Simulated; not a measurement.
# 3-layer antimonene (AB) in a perpendicular field

Wanted: the out-of-plane response of the 3-layer antimonene (AB). A positive field points along +c.

Method: plane-wave DFT, PBE-D3(BJ), built-in PAW (set soft_1); PAW set soft_1, in the first sound run; inputs show where later runs differ.

This is a report of a sequence of runs, with most program output left out.

## Step 1: The structure

The cell holds 6 atoms: 6 Sb. Its edges and angles: a = 4.120 Å, b = 4.120 Å, c = 52.950 Å, α = 90.0°, β = 90.0°, γ = 120.0°. Regions: layer 1: antimonene, 2 atoms (2 Sb); layer 2: antimonene, 2 atoms (2 Sb); layer 3: antimonene, 2 atoms (2 Sb). Vacuum lies along c.

## Step 2: Relaxing the slab

The starting cell is a guess, so the in-plane lattice and the atoms are relaxed first, with the slab cut off from its images along the normal.

File input.yaml:

```yaml
crystal:
  lattice:
    - [4.12, 0.0, 0.0]
    - [-2.06, 3.5680246636, 0.0]
    - [0.0, 0.0, 52.9500000009]
  atoms:
    - { symbol: Sb, position: [0.6666666667, 0.3333333333, 0.3966005666] }
    - { symbol: Sb, position: [0.3333333333, 0.6666666667, 0.4277620397] }
    - { symbol: Sb, position: [0.0, 0.0, 0.4844192635] }
    - { symbol: Sb, position: [0.6666666667, 0.3333333333, 0.5155807365] }
    - { symbol: Sb, position: [0.6666666667, 0.3333333333, 0.5722379603] }
    - { symbol: Sb, position: [0.3333333333, 0.6666666667, 0.6033994334] }
  periodic: [true, true, false]
kpoints:
  mp_grid: { grid: [12, 12, 1] }
hamiltonian:
  xc: pbe
  dispersion: d3bj
  pseudopotentials: { kind: paw, paw: { folder: soft_1 } }
scf:
  occupations: { method: fermi_dirac, width: 0.05 }
  convergence: { dr2_threshold: 1.0e-09 }
relax:
  f_tol: 0.004
  max_steps: 90
  cell: {}
output:
  write_potential: true
  write_density: true
  volumetric_format: npy
```

On the command line:

```sh
$ dft run input.yaml --threads 4 --pin off --max-ram 6144MiB --backend cpu --events-out ev --progress --plain --runs-dir out
```

Elapsed: 2.6 min, on 4 threads of Arm Neoverse V2, shared host; peak memory 1.6 GiB.

Relaxation path:

```csv
step,energy less that of the first step (eV),largest force component (eV/Å),volume (Å³)
1,0.0000,0.9645,778.38
2,-0.2544,0.3475,778.70
3,-0.3679,0.2358,776.30
4,-0.3738,0.1246,786.42
5,-0.3859,0.0407,786.91
6,-0.3883,0.0203,790.47
7,-0.3885,0.0042,787.85
8,-0.3885,0.0004,788.43
9*,-0.3888,0.0005,788.43
```

Relaxation steps marked * repeat the geometry before them on a plane-wave basis chosen anew for their cell, so energy and pressure can jump there.

Forces are held to the 6 operations that the run works with; a distortion that breaks them can't arise in this run.

```csv
cell as run,before,after,change
a (Å),4.120,4.147,+0.6 %
b (Å),4.120,4.147,+0.6 %
```

The atoms that moved most (Å, along periodic axes as changes of fractional coordinates times the final cell, across vacuum about the mean position):

```csv
atom,dx,dy,dz,length
Sb4,0.000,0.000,-0.492,0.492
Sb3,0.000,0.000,-0.450,0.450
Sb1,0.000,0.000,0.257,0.257
Sb5,0.000,0.000,0.250,0.250
Sb6,0.000,0.000,0.223,0.223
Sb2,0.000,0.000,0.213,0.213
```

Final coordinates:

```xyz
6
Lattice="4.1465 0.0000 0.0000 -2.0733 3.5910 0.0000 0.0000 0.0000 52.9500" Properties=species:S:1:pos:R:3
Sb    2.0733    1.1970   21.2573
Sb    0.0000    2.3940   22.8628
Sb    0.0000    0.0000   25.1997
Sb    2.0733    1.1970   26.8079
Sb    2.0733    1.1970   30.5499
Sb    0.0000    2.3940   32.1725
```

Numbers from this step:

- energy at zero smearing: -38909.0379 eV

The lattice constant a goes from 4.120 to 4.147 Å.

## Step 3: Atoms held, field 0

A sawtooth potential applies the field, turning back in the middle of the vacuum. With the dipole correction the typed value is the field outside the slab. The induced dipole is small, so the SCF threshold is tight.

The cell differs from the one that the last finished run ended in (c 52.950 → 28.915 Å).

File input.yaml:

```yaml
crystal:
  lattice:
    - [4.1465203119, 0.0, 0.0]
    - [-2.0732601559, 3.5909919274, 0.0]
    - [0.0, 0.0, 28.9152365043]
  atoms:
    - { symbol: Sb, position: [0.6666666667, 0.3333333333, 0.3112545871] }
    - { symbol: Sb, position: [0.3333333333, 0.6666666667, 0.3667799346] }
    - { symbol: Sb, position: [0.0, 0.0, 0.4475970194] }
    - { symbol: Sb, position: [0.6666666667, 0.3333333333, 0.5032145585] }
    - { symbol: Sb, position: [0.6666666667, 0.3333333333, 0.6326282423] }
    - { symbol: Sb, position: [0.3333333333, 0.6666666667, 0.6887454129] }
kpoints:
  mp_grid: { grid: [12, 12, 1] }
  band_path:
    path: [[0, 0, 0], [0.5, 0, 0], [0.33333333, 0.33333333, 0], [0, 0, 0]]
    npoints: 16
hamiltonian:
  xc: pbe
  dispersion: d3bj
  pseudopotentials: { kind: paw, paw: { folder: soft_1 } }
scf:
  occupations: { method: fermi_dirac, width: 0.02585 }
  convergence: { dr2_threshold: 1.0e-10 }
efield:
  axis: 3
  dipole_correction: true
  ramp_position: 0.97
  ramp_width: 0.06
  amplitude: 0
output:
  dos: { projected: true, e_range: [-6, 5] }
  bader: true
  write_potential: true
  write_density: true
  volumetric_format: npy
  elf: true
```

It took 33 s on 4 threads; peak memory 1.2 GiB.

This step gave:

| Item | Value |
| --- | --- |
| energy at zero smearing | -38909.0391 eV |
| work function, upper face | 3.933 eV |
| work function, lower face | 3.888 eV |
| dipole along the normal | -0.003667 e·Å |
| step between the vacuum levels | 0.04456 eV |

Running mean over a fixed 2.7 Å (it still follows the layers) of the planar mean; the ramp of the sawtooth is left out. Table of electron's electrostatic potential energy less the Fermi level by z:

z (Å), electron's electrostatic potential energy less the Fermi level (eV) and a bar from the least value:
```
        4       3.89 ##############################
        5       3.88 ##############################
        6       3.80 ##############################
        7       2.74 ###########################
        8      -1.13 ################
        9      -4.88 #####
       10      -6.79 
       11      -4.63 ######
       12      -4.63 ######
       13      -5.44 ####
       14      -6.65 
       15      -3.27 ##########
       16       0.18 ###################
       17      -0.29 ##################
       18      -3.75 #########
       19      -6.76 
       20      -4.47 #######
       21      -0.74 #################
       22       2.99 ###########################
       23       3.86 ##############################
       24       3.93 ##############################
       25       3.93 ##############################
```

The density of states has structure finer than the step of the table below, so its rows give means over 0.25 eV, whole bins alone (the curve runs from -6 to 1.88 eV). Peaks (eV: height): -4.980: 9.29, -3.960: 8.82, -2.580: 10.6, -1.970: 7.68, 0.810: 10.6, 1.440: 7.90, 1.660: 7.51.

Density of states against energy, zero at the Fermi level; means over each step:

```csv
energy (eV),density of states (states/eV a cell)
-5.25,0
-5.00,3.19
-4.75,2.02
-4.50,1.46
-4.25,1.77
-4.00,4.35
-3.75,4.63
-3.50,3.37
-3.25,6.39
-3.00,5.72
-2.75,5.03
-2.50,6.37
-2.25,5.32
-2.00,5.71
-1.75,3.99
-1.50,4.14
-1.25,2.99
-1.00,2.59
-0.75,0.912
-0.50,0.514
-0.25,0.339
0.00,0.842
0.25,1.55
0.50,4.67
0.75,5.22
1.00,5.66
1.25,5.73
1.50,6.04
1.75,5.20
```

Projected DOS per atom over height of the atomic layer and energy from the Fermi level. Layers: Sb Sb Sb Sb Sb Sb from below.

Ten even steps from '_' (0.00 states/eV) to '@' (1.38 states/eV), each cell a mean:
```
++----++****
@@++**@@++++
**++--**####
**==++**++**
--::::--....
..____..____
____________
..__....____
==::::======
++====++====
**====++####
%%++++******
##++++**%%@@
####**##++**
##****##**++
==++++++++==
::----::@@%%
..::::......
::====::____
::====::____
____________
____________
```
Columns: height of the atomic layer (Å) from 9 to 19.9 (not evenly spaced); rows upwards: energy from the Fermi level (eV) from -5.96 to 1.87.

Electronic bands along the path, in eV, zero at the Fermi level:

```csv
point,band 42,band 43,band 44,band 45,band 46,band 47,band 48,band 49
Γ,-1.07,-0.98,-0.98,-0.16,0.32,0.89,1.09,1.09
halfway,-1.92,-1.75,-1.56,-0.92,0.31,0.60,1.62,1.65
M,-2.51,-2.30,-2.30,-1.62,0.23,0.46,0.97,1.52
halfway,-3.07,-2.60,-2.08,-1.64,0.35,1.04,1.22,1.66
K,-2.86,-2.83,-2.67,-1.99,0.46,0.82,1.02,1.53
halfway,-2.77,-2.02,-1.21,-0.82,0.49,1.35,1.52,1.75
Γ,-1.07,-0.98,-0.98,-0.16,0.32,0.89,1.09,1.09
```

ELF in the ca plane at fractional y = 0.333, with atoms of Sb within 0.2 Å of it. It is the smooth field of the valence electrons, not physical close to the nuclei.

Ten even steps from '0' (0.00) to '9' (0.67), each cell a mean:
```
66787642224678767898314997667876543210000000
44566421012466544689527975445664211000000000
11355410001355311379638962114553100000000000
00245310001354200169638851113442100000000000
11355410001355311379628962124553100000000000
54567521112466545689426986456764321000000000
76787643234678777897214887778876654210000000
56777665446677766543101355667777887531000000
23566666556666532110000011346667899752000000
24566665456666542210000012346667899742000000
66777664346677766653101466677777887531000000
```
Columns run along c (16.0 Å, from fractional 0.31 to 0.86 of the cell), rows up along a (4.1 Å). Atoms in or near the plane, at fractional coordinates: Sb at (0.31, 0.67), Sb at (0.50, 0.67), Sb at (0.63, 0.67).

Electrostatic potential energy in the ca plane at fractional y = 0.333, with atoms of Sb within 0.2 Å of it. With pseudopotentials it is smooth inside the atoms' cores, unlike the true potential.

Values in eV, 6 rows by 16 columns, each cell a mean:
```
-17   0   4   4   2 -14  -9   4   1 -17  -5   3   5   6   6   6
-38  -8   5   5  -1 -36 -29   3  -8 -38 -21   4   6   6   6   6
-36  -6   5   5   0 -33 -26   3  -6 -36 -18   4   6   6   6   6
 -8   1   3   4   1  -6  -3   5   3  -8  -1   3   5   6   6   6
  3  -1   0   1  -2   3   4   5   5   4   1  -1   4   6   6   6
  3   0   1   2  -1   2   4   5   5   3   1   0   4   6   6   6
```
Columns run along c (16.0 Å, from fractional 0.31 to 0.86 of the cell; values clipped at the 3rd and 97th percentile), rows up along a (4.1 Å). Atoms in or near the plane, at fractional coordinates: Sb at (0.31, 0.67), Sb at (0.50, 0.67), Sb at (0.63, 0.67).

Valence density in the ca plane at fractional y = 0.333, with atoms of Sb within 0.2 Å of it. It is the smooth field of the valence electrons, not physical close to the nuclei.

Ten steps, logarithmic in the rise over the least value, from '0' (0 e/Å³) to '9' (14 e/Å³), each cell a mean:
```
22221110001112222211000112222211100000000000
65421100000112356431101235653211000000000000
98632100000113689742111258985210000000000000
99732100000113799852111368996210000000000000
88631100000113588742101257874210000000000000
55321100000112355421001134543211000000000000
22221111011112222210000112222211100000000000
11112111111121111100000001111121110000000000
01112221112221110000000000011122110000000000
01112221112221110000000000111122110000000000
11112111111121111100000001111111110000000000
```
Columns run along c (16.0 Å, from fractional 0.31 to 0.86 of the cell), rows up along a (4.1 Å). Atoms in or near the plane, at fractional coordinates: Sb at (0.31, 0.67), Sb at (0.50, 0.67), Sb at (0.63, 0.67).

The work function of the upper face is 3.93 eV.

## Step 4: Single point, field 0.1 V/Å

Changes to input.yaml since step 3:

```diff
@@ -27,8 +27,6 @@
   dipole_correction: true
-  ramp_position: 0.97
-  ramp_width: 0.06
-  amplitude: 0
+  ramp_position: 0.9685
+  ramp_width: 0.0629
+  amplitude: 0.1
 output:
-  dos: { projected: true, e_range: [-6, 5] }
-  bader: true
   write_potential: true
@@ -36,2 +34 @@
   volumetric_format: npy
-  elf: true
```

Run time: 24 s. Hardware: 4 threads; peak memory 1.1 GiB.

The dipole is 0.106 e·Å, 0.110 e·Å from its value without field.

## Step 5: Single point, field -0.1 V/Å

Changes to input.yaml since step 4:

```diff
@@ -29,3 +29,3 @@
   ramp_width: 0.0629
-  amplitude: 0.1
+  amplitude: -0.1
 output:
```

The job ended after 24 s (4 threads; peak memory 1.1 GiB; 94 s of CPU time).

The dipole is -0.114 e·Å, -0.110 e·Å from its value without field.

## Step 6: Atoms held, field 0.2 V/Å

Changes to input.yaml since step 5:

```diff
@@ -29,3 +29,3 @@
   ramp_width: 0.0629
-  amplitude: -0.1
+  amplitude: 0.2
 output:
```

It took 25 s on 4 threads; peak memory 1.1 GiB; 97 s of CPU time.

The dipole is 0.217 e·Å, 0.220 e·Å from its value without field.

## Step 7: Single point, field -0.2 V/Å

Changes to input.yaml since step 6:

```diff
@@ -29,3 +29,3 @@
   ramp_width: 0.0629
-  amplitude: 0.2
+  amplitude: -0.2
 output:
```

Elapsed: 25 s, on 4 threads; peak memory 1.1 GiB; 96 s of CPU time.

The dipole is -0.225 e·Å, -0.221 e·Å from its value without field.

## Step 8: Single point, field 0.35 V/Å

Changes to input.yaml since step 7:

```diff
@@ -27,6 +27,8 @@
   dipole_correction: true
-  ramp_position: 0.9685
-  ramp_width: 0.0629
-  amplitude: -0.2
+  ramp_position: 0.9483
+  ramp_width: 0.1035
+  amplitude: 0.35
 output:
+  dos: { projected: true, e_range: [-6, 5] }
+  bader: true
   write_potential: true
@@ -34 +36,2 @@
   volumetric_format: npy
+  elf: true
```

Wall time 33 s (4 threads); peak memory 1.2 GiB.

The dipole is 0.382 e·Å, 0.385 e·Å from its value without field.

## Step 9: Response, atoms held

This step: plane-wave DFT, PBE-D3(BJ), built-in PAW (set soft_1); response to a field along the normal, atoms held; PAW set soft_1.

The dipoles give the slope, and the difference of two potentials shows where the field is screened.

Numbers from this step:

- equivalent conductor thickness p/(ε₀AE): 13.40 Å
- distance between the outer atoms: 10.92 Å

Dipole of the cell against applied field:

```csv
applied field (V/Å),dipole of the cell (e·Å)
-0.200,-0.225
-0.100,-0.114
0.000,-0.00367
0.100,0.106
0.200,0.217
0.350,0.382
```

Local field over the applied field, running mean. From the potentials at -0.1 and 0.1 V/Å; running mean over 2.5 Å. Local field over applied field against z:

```csv
z (Å),local field over applied field
4.5,0.995
5.0,0.987
5.5,0.968
6.0,0.925
6.5,0.840
7.0,0.702
7.5,0.534
8.0,0.362
8.5,0.204
9.0,0.0839
9.5,0.0215
10.0,0.00293
10.5,0.00234
11.0,0.0107
11.5,0.0243
12.0,0.0285
12.5,0.0201
13.0,0.0104
13.5,0.00265
14.0,0.00206
14.5,0.0211
15.0,0.0607
15.5,0.105
16.0,0.137
16.5,0.147
17.0,0.132
17.5,0.0888
18.0,0.0392
18.5,0.00542
19.0,-0.00137
19.5,0.0216
20.0,0.0952
20.5,0.224
21.0,0.386
21.5,0.560
22.0,0.725
22.5,0.855
23.0,0.933
23.5,0.971
24.0,0.988
24.5,0.995
```

Electrons, planar mean, per unit field. Table of induced electron density by z:

```csv
z (Å),induced electron density (e/Å³ per V/Å)
4.5,2.4e-5
5.0,6.3e-5
5.5,1.6e-4
6.0,3.8e-4
6.5,8.7e-4
7.0,0.00181
7.5,0.00299
8.0,0.00286
8.5,0.00104
9.0,6.6e-4
9.5,4.2e-4
10.0,2.3e-4
10.5,-6.1e-4
11.0,-3.0e-4
11.5,-1.5e-5
12.0,8.0e-6
12.5,2.1e-4
13.0,3.8e-4
13.5,-5.7e-6
14.0,-5.5e-5
14.5,-2.0e-4
15.0,-4.2e-4
15.5,-0.00110
16.0,-7.5e-4
16.5,1.5e-4
17.0,9.1e-4
17.5,8.3e-4
18.0,5.8e-4
18.5,4.7e-4
19.0,-3.1e-4
19.5,-3.1e-4
20.0,-8.1e-4
20.5,-0.00129
21.0,-0.00305
21.5,-0.00281
22.0,-0.00163
22.5,-7.8e-4
23.0,-3.4e-4
23.5,-1.4e-4
24.0,-5.7e-5
24.5,-2.2e-5
```

By hand: between -0.1 and 0.1 V/Å the dipole changes by 0.2205 e·Å, a slope of 1.102 e·Å²/V. A perfect conductor of thickness t has p = ε₀AEt, so t = 180.95 × 1.102 / 14.890 = 13.40 Å (e/ε₀ = 180.95 V·Å, A in Å²).

The induced dipole is that of a conductor 13.40 Å thick.

(Continued in part 2 of 2.)

[Logs are printed without paths, hosts, clocks, repeated set-up lines and the standing remarks that a program may print on its own settings, such as how far it seeks lower states.]

[Hosts, paths, dates, database ids (printed as entryN), source tags and the programs' standing remarks are cut or masked in the printed files.]

[Maps of the electrostatic potential energy from the program leave out the sawtooth potential of an applied field or a dipole correction, so their vacuum need not be flat; planar profiles and work functions include it.]

[The density of states shown here was stored with 400 of the rows of the run's finer table, so its peaks can read low, often by over a quarter, or be missed, and its means over a window can be off by a tenth or more.]
